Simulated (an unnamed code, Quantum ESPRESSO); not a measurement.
# Complex bands of CsBr, caesium chloride type, lattice constant set to 4.38 Å, part 2 of 4

Wanted: the complex band structure of CsBr, caesium chloride type, lattice constant set to 4.38 Å, as for a tunnel barrier.

Quantum ESPRESSO 7.5; plane-wave DFT, PBE, GBRV ultrasoft pseudopotentials; cross-check by the unnamed code with PAW datasets.

So far. Step 2 (SCF with pw.x): The run needed 7 iterations to bring the estimated error under 1e-09 Ry.

The structure was built from a prototype and need not be the compound's stable phase.

## (3) Complex band structure

Level of this step: complex band structure by pwcond; plane-wave DFT, PBE, GBRV ultrasoft pseudopotentials (Quantum ESPRESSO).

ikind = 0 solves one period of the crystal for all kz, real and complex, at each energy and k across. ewind and epsproj trim the two-dimensional plane-wave basis; nz1 sets the subslabs.

File cbs.in:

```
&inputcond
  outdir = './out'
  prefixl = 'scf'
  band_file = 'cbs'
  ikind = 0
  ewind = 4.0
  epsproj = 1e-05
  nz1 = 7
  energy0 = 6.9
  denergy = -0.23
/
4
  0.00000000 0.00000000 1.00000000
  0.50000000 0.00000000 1.00000000
  0.50000000 0.50000000 1.00000000
  0.25000000 0.00000000 1.00000000
40
```

Launch:

```bash
$ OMP_NUM_THREADS=1 mpirun -n 2 pwcond.x -in cbs.in > cbs.out
```

Output:

```text
[banner, memory and clock lines left out]
Program PWCOND v.7.5 starts

          URL

     ./out/scf.save/

     IMPORTANT: XC functional enforced from input :
     Exchange-correlation= PBE
                           (   1   4   3   4   0   0   0)
     Any further DFT definition will be discarded
     Please, verify this is what you really want

     Check: negative core charge=   -0.000001
     Reading collected, re-writing distributed wavefunctions

===== INPUT FILE containing the left lead =====

     GEOMETRY:

     lattice parameter (alat)  =       8.2770  a.u.
     the volume                =     567.0468 (a.u.)^3
     the cross section         =      68.5087 (a.u.)^2
     l of the unit cell        =       1.0000 (alat)
     number of atoms/cell      =            2
     number of atomic types    =            2

     crystal axes: (cart. coord. in units of alat)
               a(1) = (  1.0000  0.0000  0.0000 )
               a(2) = (  0.0000  1.0000  0.0000 )
               a(3) = (  0.0000  0.0000  1.0000 )

   Cartesian axes

     site n.     atom                  positions (alat units)
          1        Cs     tau(  1)=(  0.0000  0.0000  1.0000  )
          2        Br     tau(  2)=(  0.5000  0.5000  0.5000  )

     nr1s                      =           36
     nr2s                      =           36
     nr3s                      =           36
     nr1sx                     =           36
     nr2sx                     =           36
     nr3sx                     =           36
     nr1                       =           40
     nr2                       =           40
     nr3                       =           40
     nr1x                      =           40
     nr2x                      =           40
     nr3x                      =           40

 _______________________________
  Radii of nonlocal spheres:

     type       ibeta     ang. mom.          radius (alat units)
       Cs         1         0                    0.2799
       Cs         2         0                    0.2799
       Cs         3         1                    0.2799
       Cs         4         1                    0.2799
       Cs         5         2                    0.2799
       Cs         6         2                    0.2799
       Br         1         0                    0.2430
       Br         2         0                    0.2430
       Br         3         1                    0.2430
       Br         4         1                    0.2430
       Br         5         2                    0.2430
       Br         6         2                    0.2430
----- General information -----

----- Complex band structure calculation -----

     nrx                       =           36
     nry                       =           36
     nz1                       =            7

     energy0               =         6.9E+00
     denergy               =        -2.3E-01
     nenergy               =         40
     ecut2d                =         4.0E+01
     ewind                 =         4.0E+00
     epsproj               =         1.0E-05

     number of k_|| points=    4
                       cryst. coord.
        k(    1) = (   0.0000000   0.0000000), wk =   0.2500000
        k(    2) = (   0.5000000   0.0000000), wk =   0.2500000
        k(    3) = (   0.5000000   0.5000000), wk =   0.2500000
        k(    4) = (   0.2500000   0.0000000), wk =   0.2500000
----- Information about left lead -----

     nocros                   =           18
     noins                    =           18
     norb                     =           54
     norbf                    =           54
     nrz                      =           36

      iorb      type   ibeta   ang. mom.   m       position (alat)
        1        1       1        0        1   taunew(   1)=(  0.0000  0.0000  0.0000)
        2        1       2        0        1   taunew(   2)=(  0.0000  0.0000  0.0000)
        3        1       3        1        1   taunew(   3)=(  0.0000  0.0000  0.0000)
        4        1       3        1        2   taunew(   4)=(  0.0000  0.0000  0.0000)
        5        1       3        1        3   taunew(   5)=(  0.0000  0.0000  0.0000)
        6        1       4        1        1   taunew(   6)=(  0.0000  0.0000  0.0000)
        7        1       4        1        2   taunew(   7)=(  0.0000  0.0000  0.0000)
        8        1       4        1        3   taunew(   8)=(  0.0000  0.0000  0.0000)
        9        1       5        2        1   taunew(   9)=(  0.0000  0.0000  0.0000)
       10        1       5        2        2   taunew(  10)=(  0.0000  0.0000  0.0000)
       11        1       5        2        3   taunew(  11)=(  0.0000  0.0000  0.0000)
       12        1       5        2        4   taunew(  12)=(  0.0000  0.0000  0.0000)
       13        1       5        2        5   taunew(  13)=(  0.0000  0.0000  0.0000)
       14        1       6        2        1   taunew(  14)=(  0.0000  0.0000  0.0000)
       15        1       6        2        2   taunew(  15)=(  0.0000  0.0000  0.0000)
       16        1       6        2        3   taunew(  16)=(  0.0000  0.0000  0.0000)
       17        1       6        2        4   taunew(  17)=(  0.0000  0.0000  0.0000)
       18        1       6        2        5   taunew(  18)=(  0.0000  0.0000  0.0000)
       19        2       1        0        1   taunew(  19)=(  0.5000  0.5000  0.5000)
       20        2       2        0        1   taunew(  20)=(  0.5000  0.5000  0.5000)
       21        2       3        1        1   taunew(  21)=(  0.5000  0.5000  0.5000)
       22        2       3        1        2   taunew(  22)=(  0.5000  0.5000  0.5000)
       23        2       3        1        3   taunew(  23)=(  0.5000  0.5000  0.5000)
       24        2       4        1        1   taunew(  24)=(  0.5000  0.5000  0.5000)
       25        2       4        1        2   taunew(  25)=(  0.5000  0.5000  0.5000)
       26        2       4        1        3   taunew(  26)=(  0.5000  0.5000  0.5000)
       27        2       5        2        1   taunew(  27)=(  0.5000  0.5000  0.5000)
       28        2       5        2        2   taunew(  28)=(  0.5000  0.5000  0.5000)
       29        2       5        2        3   taunew(  29)=(  0.5000  0.5000  0.5000)
       30        2       5        2        4   taunew(  30)=(  0.5000  0.5000  0.5000)
       31        2       5        2        5   taunew(  31)=(  0.5000  0.5000  0.5000)
       32        2       6        2        1   taunew(  32)=(  0.5000  0.5000  0.5000)
       33        2       6        2        2   taunew(  33)=(  0.5000  0.5000  0.5000)
       34        2       6        2        3   taunew(  34)=(  0.5000  0.5000  0.5000)
       35        2       6        2        4   taunew(  35)=(  0.5000  0.5000  0.5000)
       36        2       6        2        5   taunew(  36)=(  0.5000  0.5000  0.5000)
       37        1       1        0        1   taunew(  37)=(  0.0000  0.0000  1.0000)
       38        1       2        0        1   taunew(  38)=(  0.0000  0.0000  1.0000)
       39        1       3        1        1   taunew(  39)=(  0.0000  0.0000  1.0000)
       40        1       3        1        2   taunew(  40)=(  0.0000  0.0000  1.0000)
       41        1       3        1        3   taunew(  41)=(  0.0000  0.0000  1.0000)
       42        1       4        1        1   taunew(  42)=(  0.0000  0.0000  1.0000)
       43        1       4        1        2   taunew(  43)=(  0.0000  0.0000  1.0000)
       44        1       4        1        3   taunew(  44)=(  0.0000  0.0000  1.0000)
       45        1       5        2        1   taunew(  45)=(  0.0000  0.0000  1.0000)
       46        1       5        2        2   taunew(  46)=(  0.0000  0.0000  1.0000)
       47        1       5        2        3   taunew(  47)=(  0.0000  0.0000  1.0000)
       48        1       5        2        4   taunew(  48)=(  0.0000  0.0000  1.0000)
       49        1       5        2        5   taunew(  49)=(  0.0000  0.0000  1.0000)
       50        1       6        2        1   taunew(  50)=(  0.0000  0.0000  1.0000)
       51        1       6        2        2   taunew(  51)=(  0.0000  0.0000  1.0000)
       52        1       6        2        3   taunew(  52)=(  0.0000  0.0000  1.0000)
       53        1       6        2        4   taunew(  53)=(  0.0000  0.0000  1.0000)
       54        1       6        2        5   taunew(  54)=(  0.0000  0.0000  1.0000)
    k slab    z(k)  z(k+1)     crossing(iorb=1,norb)
    1   0.0000 0.0278 0.0278   111111111111111111000000000000000000000000000000000000
    2   0.0278 0.0556 0.0278   111111111111111111000000000000000000000000000000000000
    3   0.0556 0.0833 0.0278   111111111111111111000000000000000000000000000000000000
    4   0.0833 0.1111 0.0278   111111111111111111000000000000000000000000000000000000
    5   0.1111 0.1389 0.0278   111111111111111111000000000000000000000000000000000000
    6   0.1389 0.1667 0.0278   111111111111111111000000000000000000000000000000000000
    7   0.1667 0.1944 0.0278   111111111111111111000000000000000000000000000000000000
    8   0.1944 0.2222 0.0278   111111111111111111000000000000000000000000000000000000
    9   0.2222 0.2500 0.0278   111111111111111111000000000000000000000000000000000000
   10   0.2500 0.2778 0.0278   111111111111111111111111111111111111000000000000000000
   11   0.2778 0.3056 0.0278   111111111111111111111111111111111111000000000000000000
   12   0.3056 0.3333 0.0278   000000000000000000111111111111111111000000000000000000
   13   0.3333 0.3611 0.0278   000000000000000000111111111111111111000000000000000000
   14   0.3611 0.3889 0.0278   000000000000000000111111111111111111000000000000000000
   15   0.3889 0.4167 0.0278   000000000000000000111111111111111111000000000000000000
   16   0.4167 0.4444 0.0278   000000000000000000111111111111111111000000000000000000
   17   0.4444 0.4722 0.0278   000000000000000000111111111111111111000000000000000000
   18   0.4722 0.5000 0.0278   000000000000000000111111111111111111000000000000000000
   19   0.5000 0.5278 0.0278   000000000000000000111111111111111111000000000000000000
   20   0.5278 0.5556 0.0278   000000000000000000111111111111111111000000000000000000
   21   0.5556 0.5833 0.0278   000000000000000000111111111111111111000000000000000000
   22   0.5833 0.6111 0.0278   000000000000000000111111111111111111000000000000000000
   23   0.6111 0.6389 0.0278   000000000000000000111111111111111111000000000000000000
   24   0.6389 0.6667 0.0278   000000000000000000111111111111111111000000000000000000
   25   0.6667 0.6944 0.0278   000000000000000000111111111111111111000000000000000000
   26   0.6944 0.7222 0.0278   000000000000000000111111111111111111111111111111111111
   27   0.7222 0.7500 0.0278   000000000000000000111111111111111111111111111111111111
   28   0.7500 0.7778 0.0278   000000000000000000000000000000000000111111111111111111
   29   0.7778 0.8056 0.0278   000000000000000000000000000000000000111111111111111111
   30   0.8056 0.8333 0.0278   000000000000000000000000000000000000111111111111111111
   31   0.8333 0.8611 0.0278   000000000000000000000000000000000000111111111111111111
   32   0.8611 0.8889 0.0278   000000000000000000000000000000000000111111111111111111
   33   0.8889 0.9167 0.0278   000000000000000000000000000000000000111111111111111111
   34   0.9167 0.9444 0.0278   000000000000000000000000000000000000111111111111111111
   35   0.9444 0.9722 0.0278   000000000000000000000000000000000000111111111111111111
   36   0.9722 1.0000 0.0278   000000000000000000000000000000000000111111111111111111
 ngper, shell number =          221          32
 ngper, n2d =          221         131
---  E-Ef =    6.9000000  k =    0.0000000   0.0000000
---  ie =          1  ik =          1
 Nchannels of the left tip =            2
 Right moving states:
   k1(2pi/a)   k2(2pi/a)   E-Ef (eV)
   0.3555831   0.0000000   6.9000000
   0.4514978   0.0000000   6.9000000
 Left moving states:
   k1(2pi/a)   k2(2pi/a)   E-Ef (eV)
  -0.3555831   0.0000000   6.9000000
  -0.4514977   0.0000000   6.9000000

---  E-Ef =    6.6700000  k =    0.0000000   0.0000000
---  ie =          2  ik =          1
 Nchannels of the left tip =            2
 Right moving states:
   k1(2pi/a)   k2(2pi/a)   E-Ef (eV)
   0.3236296   0.0000000   6.6700000
   0.4055748   0.0000000   6.6700000
 Left moving states:
   k1(2pi/a)   k2(2pi/a)   E-Ef (eV)
  -0.3236296   0.0000000   6.6700000
  -0.4055747   0.0000000   6.6700000
[... further energies and points left out ...]
---  E-Ef =   -1.8400000  k =    0.2500000   0.0000000
---  ie =         39  ik =          4
 Nchannels of the left tip =            0
 Right moving states:
   k1(2pi/a)   k2(2pi/a)   E-Ef (eV)
 Left moving states:
   k1(2pi/a)   k2(2pi/a)   E-Ef (eV)

---  E-Ef =   -2.0700000  k =    0.2500000   0.0000000
---  ie =         40  ik =          4
 Nchannels of the left tip =            0
 Right moving states:
   k1(2pi/a)   k2(2pi/a)   E-Ef (eV)
 Left moving states:
   k1(2pi/a)   k2(2pi/a)   E-Ef (eV)

Note: The following floating-point exceptions are signalling: IEEE_UNDERFLOW_FLAG
Note: The following floating-point exceptions are signalling: IEEE_UNDERFLOW_FLAG
```

This step gave:

* peak of the smallest κ at the zone centre: 0.317 Å⁻¹
* energy of the peak at the zone centre: 1.84 eV
* peak of the smallest κ at (1/2, 0): 0.521 Å⁻¹
* peak of the smallest κ at (1/2, 1/2): 0.365 Å⁻¹
* peak of the smallest κ at (1/4, 0): 0.44 Å⁻¹

K across = (0, 0) in the cell's reciprocal vectors; values within 0.0025 1/Å of each other count once, columns are sorted by size at each energy, a dash where no further value was kept. Im kz of the slowest decaying states against energy, zero at the highest filled level of the SCF mesh:

```
energy (eV)  decay 1 (Å⁻¹)  decay 2 (Å⁻¹)  decay 3 (Å⁻¹)
      -2.07          0.418          0.643          0.822
      -1.84          0.364           0.64            0.8
      -1.61          0.296          0.636          0.774
      -1.38            0.2          0.632          0.743
      -1.15          0.627          0.705           1.33
      -0.92          0.621          0.656           1.30
      -0.69           0.59          0.614           1.27
      -0.46          0.486          0.607           1.24
      -0.23          0.249          0.599           1.21
       0.00           0.05          0.157          0.591
       0.46          0.222          0.572          0.658
       0.69          0.256          0.561          0.793
       0.92           0.28           0.55          0.906
       1.15          0.297          0.538          0.916
       1.38          0.308          0.525          0.921
       1.61          0.314          0.511          0.923
       1.84          0.317          0.496          0.923
       2.07          0.317          0.481          0.921
       2.30          0.313          0.464            0.9
       2.53          0.306          0.447          0.862
       2.76          0.296          0.428          0.823
       2.99          0.282          0.408          0.781
       3.22          0.264          0.386          0.737
       3.45           0.24          0.363          0.689
       3.68           0.21          0.337          0.638
       3.91          0.169          0.308          0.581
       4.14          0.106          0.276          0.518
       4.37          0.237          0.444          0.828
       4.83           0.12          0.224          0.797
       5.06          0.781           1.12           1.14
       5.29          0.763           1.10           1.10
       5.52          0.744           1.07           2.14
       5.75          0.724           1.04           1.05
       5.98          0.089          0.703           1.00
       6.21          0.169          0.681          0.967
       6.44          0.203          0.657          0.928
       6.67          0.219          0.631          0.888
       6.90          0.223          0.603          0.846
```

K across = (0, 0) in the cell's reciprocal vectors. The Re kz of states that move upwards by energy, zero at the highest filled level of the SCF mesh:

```
energy (eV)  channel 1 (Å⁻¹)  channel 2 (Å⁻¹)  channel 3 (Å⁻¹)
      -2.07                -                -                -
      -1.84                -                -                -
      -1.38                -                -                -
      -1.15           -0.613                -                -
      -0.92           -0.460                -                -
      -0.46           -0.270                -                -
      -0.23           -0.174                -                -
       0.00                -                -                -
       0.46                -                -                -
       0.69                -                -                -
       0.92                -                -                -
       1.38                -                -                -
       1.61                -                -                -
       1.84                -                -                -
       2.30                -                -                -
       2.53                -                -                -
       2.99                -                -                -
       3.22                -                -                -
       3.45                -                -                -
       3.91                -                -                -
       4.14                -                -                -
       4.37           0.0887                -                -
       4.83            0.227                -                -
       5.06           0.0896            0.166            0.276
       5.29            0.178            0.321            0.332
       5.75            0.289            0.404            0.563
       5.98            0.335            0.445                -
       6.21            0.379            0.487                -
       6.67            0.464            0.582                -
       6.90            0.510            0.648                -
```

K across = (1/2, 0) in the cell's reciprocal vectors; values within 0.0025 1/Å of each other count once, columns are sorted by size at each energy, a dash where no further value was kept. The Im kz of the slowest decaying states by energy, zero at the highest filled level of the SCF mesh:

```
energy (eV)  decay 1 (Å⁻¹)  decay 2 (Å⁻¹)  decay 3 (Å⁻¹)
      -2.07          0.416          0.773           1.02
      -1.84          0.376          0.748          0.973
      -1.61          0.318           0.72          0.925
      -1.38          0.225          0.687           0.87
      -1.15          0.647          0.808          0.924
      -0.92          0.493          0.696          0.735
      -0.69          0.291          0.643          0.733
      -0.46          0.179          0.513          0.748
      -0.23          0.251          0.308          0.755
       0.00          0.023          0.252          0.381
       0.46          0.403          0.469          0.531
       0.69          0.439          0.496          0.593
       0.92          0.464          0.516          0.633
       1.15          0.483           0.53           0.66
       1.38          0.496           0.54          0.676
       1.61          0.506          0.545          0.658
       1.84          0.513          0.547          0.641
       2.07          0.517          0.545          0.623
       2.30           0.52          0.541          0.605
       2.53          0.521          0.533          0.587
       2.76           0.52          0.523          0.569
       2.99          0.511          0.517           0.55
       3.22          0.495          0.514           0.53
       3.45          0.476          0.509          0.545
       3.68          0.454          0.488          0.503
       3.91          0.428          0.466          0.486
       4.14          0.398          0.442          0.451
       4.37          0.361          0.413          0.417
       4.83          0.258          0.319           0.36
       5.06          0.172          0.255          0.326
       5.29          0.167          0.287          0.431
       5.52          0.238          0.416          0.505
       5.75          0.166          0.399          0.474
       5.98          0.381          0.439          0.442
       6.21          0.128           0.36          0.398
       6.44          0.149          0.338          0.348
       6.67          0.142          0.289          0.296
       6.90          0.098          0.213           0.22
```

(Continued in part 3 of 4.)

[Logs are printed without paths, hosts, clocks, repeated set-up lines and the standing remarks that a program may print on its own settings, such as how far it seeks lower states.]

[Hosts, paths, dates, database ids (printed as entryN), source tags and the programs' standing remarks are cut or masked in the printed files.]

[Maps of the electrostatic potential energy from the unnamed code leave out the sawtooth potential of an applied field or a dipole correction, so their vacuum need not be flat; planar profiles and work functions include it.]
